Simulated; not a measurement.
# Honeycomb BAs monolayer in a perpendicular field, part 2 of 2

Aim: how the honeycomb BAs monolayer screens a field along its normal, and what the field does to its bands. A positive field points along +c.

Plane-wave DFT, PBE-D3(BJ), built-in PAW.

So far. Step 2 (Relaxing the slab): The lattice constant a goes from 3.390 to 3.375 Å.

## Step 3: Atoms held, field 0

A sawtooth potential applies the field, turning back in the middle of the vacuum. With the dipole correction the typed value is the field outside the slab. The induced dipole is small, so the SCF threshold is tight.

The cell differs from the one that the last finished run ended in (c 31.000 → 18.000 Å).

The input, input.yaml:

```yaml
crystal:
  lattice:
    - [3.3749561211, 0.0, 0.0]
    - [-1.6874780605, 2.9227977375, 0.0]
    - [0.0, 0.0, 18.0]
  atoms:
    - { symbol: As, position: [0.6666666667, 0.3333333333, 0.5] }
    - { symbol: B, position: [0.3333333333, 0.6666666667, 0.5] }
kpoints:
  mp_grid: { grid: [18, 18, 1] }
  band_path:
    path: [[0, 0, 0], [0.5, 0, 0], [0.33333333, 0.33333333, 0], [0, 0, 0]]
    npoints: 16
hamiltonian:
  xc: pbe
  dispersion: d3bj
scf:
  occupations: { method: fermi_dirac, width: 0.02585 }
  convergence: { dr2_threshold: 1.0e-10 }
efield:
  axis: 3
  dipole_correction: true
  ramp_position: 0.97
  ramp_width: 0.06
  amplitude: 0
output:
  dos: { projected: true, e_range: [-6, 5] }
  write_potential: true
  write_density: true
  volumetric_format: npy
  elf: true
```

On the command line:

```bash
$ dft run input.yaml --threads 2 --pin off --max-ram 3072MiB --backend cpu --events-out ev --progress --plain --runs-dir out
```

Numbers of over 12 decimals in the logs are rounded to 6 here.

Log:

```text
[...]
Crystal: 2 atoms, lattice volume = 177.558 Å³
Basis set: ecut = 420 eV, 3517 PW (Γ)
Bands: 13, of which v1, the nominal top of the filled ones, is band 9 counted from 1 (8 counted from 0)
Symmetry: 6 space group operations
k-points: 37 of 324 (time reversal used)
[...]
SCF iter   1: F=—  HF=-5011.602644 eV  |F-HF|=—  |Δ(HF+E_count)|=         —  Δρ=1.28e-3  dr2=2.89e-3  ethr=1.77e-3  p=0.000 e·Å  D=1.38e-15 V/Å  ΔV_dip=-0.00 eV  dr2_dipole=2.69e-13  V_vac-E_F(+/−)=4.54/4.54 eV  ⟨swp⟩=6.5  Hψ=3077  notcnv=0
efield: sawtooth ramp at fractional position 0.9700 (set: `efield.ramp_position`, or a place that a band, a saddle search or an elastic batch's reference lends), width 0.0600; the density the first Hamiltonian is built on has a dipole p = 0.000 e·Å; the dipole correction subtracts the counter field D = 1.38e-15 V/Å, which shifts the + side's vacuum level by -0.00 eV against the − side's; the planar-averaged density in the ramp window peaks in size at 1.4e-5 e/Å³
[...]
SCF iter   2: F=—  HF=-5011.604855 eV  |F-HF|=—  |Δ(HF+E_count)|=   2.21e-3  Δρ=4.52e-4  dr2=3.19e-4  ethr=1.60e-5  p=-0.000 e·Å  D=-3.70e-7 V/Å  ΔV_dip=0.00 eV  dr2_dipole=8.98e-13  V_vac-E_F(+/−)=4.52/4.52 eV  ⟨swp⟩=2.9  Hψ=1093  notcnv=0
[...]
SCF iter   9: F=-5011.605605 eV  HF=-5011.605605 eV  |F-HF|=4.46e-11  |Δ(HF+E_count)|=  2.15e-10  Δρ=1.32e-7  dr2=1.97e-11  ethr=1.00e-12  p=-0.000 e·Å  D=-1.73e-8 V/Å  ΔV_dip=0.00 eV  dr2_dipole=1.03e-15  V_vac-E_F(+/−)=4.52/4.52 eV  ⟨swp⟩=1.8  Hψ=1710  notcnv=0
the search or the solves at the SCF's close seem to have found levels that the self-consistency loop had missed (the run counts 1). By its estimate they hold under 1e-12 electrons; where the run keeps them, the occupations were computed again with them
SCF 1 converged in 9 iterations: F = -5011.605605 eV  dr2 = 1.97e-11
[...]
NSCF: frozen V_eff on 49 k-points
efield: sawtooth ramp at fractional position 0.9700 (kept from the solve that this one continues, or follows in the run), width 0.0600; the density the first Hamiltonian is built on has a dipole p = -0.000 e·Å; the dipole correction subtracts the counter field D = -1.73e-8 V/Å, which shifts the + side's vacuum level by +0.00 eV against the − side's; the planar-averaged density in the ramp window peaks in size at 1.9e-7 e/Å³
[...]
SCF converged after 9 iterations
Free energy (F): -5011.605605 eV
[...]
Internal energy: -5011.605605 eV  (E = F + TS)
E sigma→0 (E₀):  -5011.605605 eV
Fermi energy:    -2.112595 eV
Dipole field:    D = 0.000000 V/Å  (p = 0.000000 e·Å, saw-weighted, corrected)
Work function:   Φ+ = 4.5191 eV   Φ− = 4.5191 eV
Levels:          The Fermi level and band energies are counted from a zero that moves with the ramp; work functions are not
[...]
--- Band table (eV; the first three rows and the last of 37) ---
  k-point 0: bands = [... 5 lower, -16.3525, -6.4401, -4.0160, -4.0160, 1.1204, 1.3871, 2.1801, 2.3590]
  k-point 1: bands = [... 5 lower, -16.3095, -6.3914, -4.3154, -4.1140, 1.1786, 1.4896, 2.2325, 2.4504]
  k-point 2: bands = [... 5 lower, -16.1812, -6.2458, -5.0654, -4.3726, 1.3219, 1.4888, 2.3885, 2.7795]
  k-point 36: bands = [... 5 lower, -13.4388, -10.3961, -8.5059, -2.4897, -1.7355, 3.9289, 4.1652, 6.0152]
```

It took 5.8 s on 2 threads of Arm Neoverse V2, shared host; peak memory 0.48 GiB.

In the SCF lines HF is the Harris–Foulkes energy and dr2 the Hartree energy of the density residual, in eV; the loop may stop once dr2 is under the threshold and the program's other checks hold. Hψ counts applications of the Hamiltonian.

This step gave:

```
dipole along the normal            : 2.81e-8 e·Å
gap along the path                 : 0.7542 eV
smallest direct gap along the path : 0.7542 eV
ionisation energy, upper face      : 4.896 eV
electron affinity, upper face      : 4.142 eV
gap, the smaller of path and mesh  : 0.7542 eV
```

Running mean over a fixed 2.7 Å (it still follows the layers) of the planar mean; the ramp of the sawtooth is left out. Table of electron's electrostatic potential energy less the Fermi level by z:

```tsv
z (Å)	electron's electrostatic potential energy less the Fermi level (eV)
2.88	4.52
3.17	4.52
3.60	4.52
3.89	4.52
4.18	4.52
4.46	4.52
4.90	4.52
5.18	4.51
5.47	4.50
5.90	4.46
6.19	4.38
6.48	4.21
6.91	3.43
7.20	2.33
7.49	0.860
7.78	-0.726
8.21	-2.80
8.50	-3.63
8.78	-3.99
9.22	-3.99
9.50	-3.63
9.79	-2.80
10.22	-0.726
10.51	0.860
10.80	2.33
11.09	3.43
11.52	4.21
11.81	4.38
12.10	4.46
12.53	4.50
12.82	4.51
13.10	4.52
13.54	4.52
13.82	4.52
14.11	4.52
14.40	4.52
14.83	4.52
15.12	4.52
```

The density of states has structure finer than the step of the table below, so its rows give means over 0.2 eV, whole bins alone (the curve runs from -6 to 2.35 eV). Peaks (eV: height): -4.02: 1.92, -3.68: 1.69, -3.13: 1.13, -1.45: 1.91, 1.11: 1.36.

Table of density of states by energy, zero at the Fermi level of the run, which the smearing sets inside the gap; means over each step:

energy (eV), density of states (states/eV a cell) and a bar:
```
     -5.8       0.57 ###########
     -5.6       0.57 ###########
     -5.4       0.60 ###########
     -5.2       0.62 ############
     -5.0       0.64 ############
     -4.8       0.66 #############
     -4.6       0.72 ##############
     -4.4       0.87 #################
     -4.2       1.46 ############################
     -4.0       1.58 ##############################
     -3.8       1.04 ####################
     -3.6       1.47 ############################
     -3.4       1.05 ####################
     -3.2       0.96 ##################
     -3.0       1.02 ###################
     -2.8       0.95 ##################
     -2.6       0.92 #################
     -2.4       0.90 #################
     -2.2       0.91 #################
     -2.0       0.83 ################
     -1.8       0.65 ############
     -1.6       0.78 ###############
     -1.4       0.98 ###################
     -1.2       0.55 ###########
     -1.0       0.41 ########
     -0.8       0.28 #####
     -0.6       0.22 ####
     -0.4       0.04 #
     -0.2       0.00 
      0.0       0.00 
      0.2       0.00 
      0.4       0.04 #
      0.6       0.25 #####
      0.8       0.33 ######
      1.0       0.65 ############
      1.2       0.96 ##################
      1.4       0.63 ############
      1.6       0.52 ##########
      1.8       0.46 #########
      2.0       0.43 ########
      2.2       0.69 #############
```

Layers: BAs from below. Table of projected DOS per atom by energy from the Fermi level; read off at these points:

energy from the Fermi level (eV), projected DOS per atom (states/eV) and a bar:
```
    -5.96      0.276 #########
    -5.69      0.281 #########
    -5.42      0.295 ##########
    -5.06      0.309 ##########
    -4.79      0.329 ###########
    -4.52      0.374 #############
    -4.25      0.682 #######################
    -4.07      0.888 ##############################
    -3.98      0.798 ###########################
    -3.71      0.736 #########################
    -3.62      0.755 ##########################
    -3.35      0.523 ##################
    -3.08      0.538 ##################
    -2.81      0.471 ################
    -2.54      0.455 ###############
    -2.27      0.434 ###############
    -2.00      0.434 ###############
    -1.64      0.364 ############
    -1.46      0.614 #####################
    -1.37      0.394 #############
    -1.10      0.233 ########
    -0.83      0.140 #####
    -0.56      0.094 ###
    -0.29      0.000 
     0.07      0.000 
     0.34      0.000 
     0.61      0.131 ####
     0.88      0.199 #######
     1.15      0.551 ###################
     1.42      0.291 ##########
     1.78      0.219 #######
     2.05      0.198 #######
     2.32      0.457 ###############
```

The electronic bands at the labelled points (eV, zero at the Fermi level of the run, which the smearing sets inside the gap):

```tsv
point	band 7	band 8	band 9	band 10	band 11	band 12	band 13
Γ	-4.33	-1.90	-1.90	3.23	3.50	4.29	4.47
halfway	-5.47	-3.36	-3.14	2.87	4.32	4.34	5.40
M	-8.61	-3.98	-1.43	1.07	2.15	7.12	7.72
halfway	-8.44	-5.27	-1.10	0.94	4.10	6.99	7.36
K	-8.28	-6.39	-0.38	0.38	6.04	6.28	8.13
halfway	-5.86	-4.04	-3.05	3.82	4.27	4.68	5.67
Γ	-4.33	-1.90	-1.90	3.23	3.50	4.29	4.47
```

The electronic bands as a text plot (rows in eV, shown from -8.4 to 4.5 only):

```
    4.2 |++++    +++               +                +++++    ++++
    3.7 |++++++++   +             +                 ++ ++++++++++
    3.1 |++++  ++++  +           +                 +         ++++
    2.6 |          ++++++      ++                ++
    2.1 |               +++++++                 +
    1.5 |                 ++                   +
    1.0 |                   ++++++++++      +++
    0.5 |                             ++++++
   -0.1 |
   -0.6 |                            ********
   -1.1 |                      ******        **
   -1.7 |**               *****                *               **
   -2.2 | *****         **                      ***         ****
   -2.8 |   *  ****  ***                           *     ****
   -3.3 |    **    ***                              ***** **
   -3.8 |    ******   *********                     ********
   -4.4 |****   *              ***                 *        *****
   -4.9 |        **               *              **    **
   -5.4 |          *               **          **     *
   -6.0 |           *                **     ***     **
   -6.5 |            *                 *****       *
   -7.0 |             **                         **
   -7.6 |               *                      **
   -8.1 |                ***         **********
         Γ                   M           K                      Γ
```

ELF in the ca plane at fractional y = 0.333, with atoms of As within 0.2 Å of it. It is the smooth field of the valence electrons, not physical close to the nuclei.

Ten even steps from '0' (0.00) to '9' (0.71), each cell a mean:
```
00000000000000001368998997420000000000000000
00000000000000002589854799731000000000000000
00000000000000013699832599841000000000000000
00000000000000002589854799731000000000000000
00000000000000001258999997410000000000000000
00000000000000000125789864100000000000000000
00000000000000000013567642100000000000000000
00000000000000000135799864200000000000000000
```
Columns run along c (18.0 Å), rows up along a (3.4 Å). Atoms in or near the plane, at fractional coordinates: As at (0.50, 0.67).

Electrostatic potential energy in the ca plane at fractional y = 0.333, with atoms of As within 0.2 Å of it. With pseudopotentials it is smooth inside the atoms' cores, unlike the true potential.

Ten even steps from '0' (-15 eV) to '9' (2 eV), each cell a mean:
```
99999999999999999997300168999999999999999999
99999999999999999985047127999999999999999999
99999999999999999984099417999999999999999999
99999999999999999996035028999999999999999999
99999999999999999998410268999999999999999999
99999999999999999998755689999999999999999999
99999999999999999999765789999999999999999999
99999999999999999998755689999999999999999999
```
Columns run along c (18.0 Å; values clipped at the 3rd and 97th percentile), rows up along a (3.4 Å). Atoms in or near the plane, at fractional coordinates: As at (0.50, 0.67).

Valence density in the ca plane at fractional y = 0.333, with atoms of As within 0.2 Å of it. It is the smooth field of the valence electrons, not physical close to the nuclei.

Ten steps, logarithmic in the rise over the least value, from '0' (0 e/Å³) to '9' (24 e/Å³), each cell a mean:
```
00000000000000000001233210000000000000000000
00000000000000000001378520000000000000000000
00000000000000000001489621000000000000000000
00000000000000000001367520000000000000000000
00000000000000000001233210000000000000000000
00000000000000000000112100000000000000000000
00000000000000000000111100000000000000000000
00000000000000000000122110000000000000000000
```
Columns run along c (18.0 Å), rows up along a (3.4 Å). Atoms in or near the plane, at fractional coordinates: As at (0.50, 0.67).

The gap is 0.75 eV, with the valence edge 4.90 eV and the conduction edge 4.14 eV under the upper vacuum level.

## Step 4: Single point, field 0.1 V/Å

Edit input.yaml of step 3 so:

```diff
@@ -24,5 +24,4 @@
   ramp_width: 0.06
-  amplitude: 0
+  amplitude: 0.1
 output:
-  dos: { projected: true, e_range: [-6, 5] }
   write_potential: true
@@ -30,2 +29 @@
   volumetric_format: npy
-  elf: true
```

Log:

```text
[...]
Crystal: 2 atoms, lattice volume = 177.558 Å³
Basis set: ecut = 420 eV, 3517 PW (Γ)
Bands: 13, of which v1, the nominal top of the filled ones, is band 9 counted from 1 (8 counted from 0)
Symmetry: 6 space group operations
k-points: 37 of 324 (time reversal used)
[...]
--- Band table (eV; the first three rows and the last of 37) ---
  k-point 0: bands = [... 5 lower, -16.3531, -6.4406, -4.0165, -4.0165, 1.0943, 1.3800, 2.1164, 2.3585]
  k-point 1: bands = [... 5 lower, -16.3101, -6.3919, -4.3159, -4.1145, 1.1513, 1.4839, 2.1678, 2.4526]
  k-point 2: bands = [... 5 lower, -16.1817, -6.2463, -5.0659, -4.3731, 1.2986, 1.4802, 2.3232, 2.7531]
  k-point 36: bands = [... 5 lower, -13.4393, -10.3966, -8.5064, -2.4902, -1.7360, 3.9271, 4.1645, 6.0136]
[key lines of the parts left out:]
SCF converged after 10 iterations
Free energy (F): -5011.606364 eV
Fermi energy:    -2.113110 eV
Dipole field:    D = 0.015482 V/Å  (p = 0.015191 e·Å, saw-weighted, corrected)
```

It took 5.9 s on 2 threads; peak memory 0.44 GiB; 12 s of CPU time.

The dipole is 0.0152 e·Å, and the gap 0.754 eV.

## Step 5: Single point, field -0.1 V/Å

Edit input.yaml of step 4 so:

```diff
@@ -24,3 +24,3 @@
   ramp_width: 0.06
-  amplitude: 0.1
+  amplitude: -0.1
 output:
```

Log:

```text
[...]
Crystal: 2 atoms, lattice volume = 177.558 Å³
Basis set: ecut = 420 eV, 3517 PW (Γ)
Bands: 13, of which v1, the nominal top of the filled ones, is band 9 counted from 1 (8 counted from 0)
Symmetry: 6 space group operations
k-points: 37 of 324 (time reversal used)
[...]
--- Band table (eV; the first three rows and the last of 37) ---
  k-point 0: bands = [... 5 lower, -16.3531, -6.4406, -4.0165, -4.0165, 1.0943, 1.3800, 2.1164, 2.3585]
  k-point 1: bands = [... 5 lower, -16.3101, -6.3919, -4.3159, -4.1145, 1.1513, 1.4839, 2.1678, 2.4526]
  k-point 2: bands = [... 5 lower, -16.1817, -6.2463, -5.0659, -4.3731, 1.2986, 1.4802, 2.3232, 2.7531]
  k-point 36: bands = [... 5 lower, -13.4393, -10.3966, -8.5064, -2.4902, -1.7360, 3.9271, 4.1645, 6.0136]
[key lines of the parts left out:]
SCF converged after 10 iterations
Free energy (F): -5011.606364 eV
Fermi energy:    -2.113110 eV
Dipole field:    D = -0.015482 V/Å  (p = -0.015191 e·Å, saw-weighted, corrected)
```

Wall time 5.9 s (2 threads); peak memory 0.45 GiB.

The dipole is -0.0152 e·Å, and the gap 0.754 eV.

## Step 6: Response, atoms held

This step: plane-wave DFT, PBE-D3(BJ), built-in PAW; response to a field along the normal, atoms held.

The dipoles give the slope, and the difference of two potentials shows where the field is screened.

Numbers from this step:

| Property | Result |
| --- | --- |
| equivalent conductor thickness p/(ε₀AE) | 2.787 Å |
| distance between the outer atoms | 0 Å |

Table of dipole of the cell by applied field:

```tsv
applied field (V/Å)	dipole of the cell (e·Å)
-0.1000	-0.0152
0.0000	2.8e-8
0.1000	0.0152
```

Local field over the applied field, running mean. From the potentials at -0.1 and 0.1 V/Å; running mean over 2.5 Å. The local field over applied field by z:

```tsv
z (Å)	local field over applied field
4.03	0.999
4.32	0.999
4.61	0.998
4.90	0.995
5.04	0.993
5.33	0.987
5.62	0.976
5.90	0.956
6.19	0.922
6.48	0.870
6.77	0.795
7.06	0.701
7.20	0.649
7.49	0.545
7.78	0.445
8.06	0.349
8.35	0.260
8.64	0.190
8.93	0.157
9.07	0.157
9.36	0.190
9.65	0.260
9.94	0.349
10.22	0.445
10.51	0.545
10.80	0.649
10.94	0.701
11.23	0.795
11.52	0.870
11.81	0.922
12.10	0.956
12.38	0.976
12.67	0.987
12.96	0.993
13.10	0.995
13.39	0.998
13.68	0.999
13.97	0.999
```

Electrons, planar mean, per unit field. Induced electron density against z:

```tsv
z (Å)	induced electron density (e/Å³ per V/Å)
4.03	2.1e-6
4.32	4.5e-6
4.75	1.3e-5
5.04	2.8e-5
5.47	7.8e-5
5.76	1.5e-4
6.05	2.8e-4
6.48	6.8e-4
6.77	0.00117
7.06	0.00192
7.49	0.00337
7.78	0.00395
8.21	0.00247
8.50	3.6e-4
8.78	-3.0e-4
9.22	3.0e-4
9.50	-3.6e-4
9.79	-0.00247
10.22	-0.00395
10.51	-0.00337
10.94	-0.00192
11.23	-0.00117
11.52	-6.8e-4
11.95	-2.8e-4
12.24	-1.5e-4
12.53	-7.8e-5
12.96	-2.8e-5
13.25	-1.3e-5
13.68	-4.5e-6
13.97	-2.1e-6
```

The smaller of the gaps on the path and on the k-mesh, counted as 0 under 0.03 eV. The gap stays at 0.754 eV for applied field from -0.1 to 0.1 V/Å.

By hand: between -0.1 and 0.1 V/Å the dipole changes by 0.03038 e·Å, a slope of 0.1519 e·Å²/V. A perfect conductor of thickness t has p = ε₀AEt, so t = 180.95 × 0.1519 / 9.864 = 2.79 Å (e/ε₀ = 180.95 V·Å, A in Å²).

The induced dipole is that of a conductor 2.79 Å thick.

## Step 7: Results

```yaml
gap_without_field: 0.754 eV
ionisation_energy_upper_face: 4.90 eV
electron_affinity_upper_face: 4.14 eV
equivalent_conductor_thickness_atoms_held: 2.79 Å
```

In words: The induced dipole equals that of a perfect conductor 2.79 Å thick, for a flat layer of atoms; an out-of-plane ε follows only once a thickness t is chosen, by 1 − 1/ε = 2.79 Å / t. The gap stays within 0.01 eV of 0.75 eV over the fields run, up to 0.1 V/Å in size. Semilocal functionals give gaps that are too small, and excitons are not included. Spin-orbit coupling is left out.

[Logs are printed without paths, hosts, clocks, repeated set-up lines and the standing remarks that a program may print on its own settings, such as how far it seeks lower states.]

[Hosts, paths, dates, database ids (printed as entryN), source tags and the programs' standing remarks are cut or masked in the printed files.]

[Maps of the electrostatic potential energy from the program leave out the sawtooth potential of an applied field or a dipole correction, so their vacuum need not be flat; planar profiles and work functions include it.]

[The density of states shown here was stored with 400 of the rows of the run's finer table, so its peaks can read low, often by over a quarter, or be missed, and its means over a window can be off by a tenth or more.]
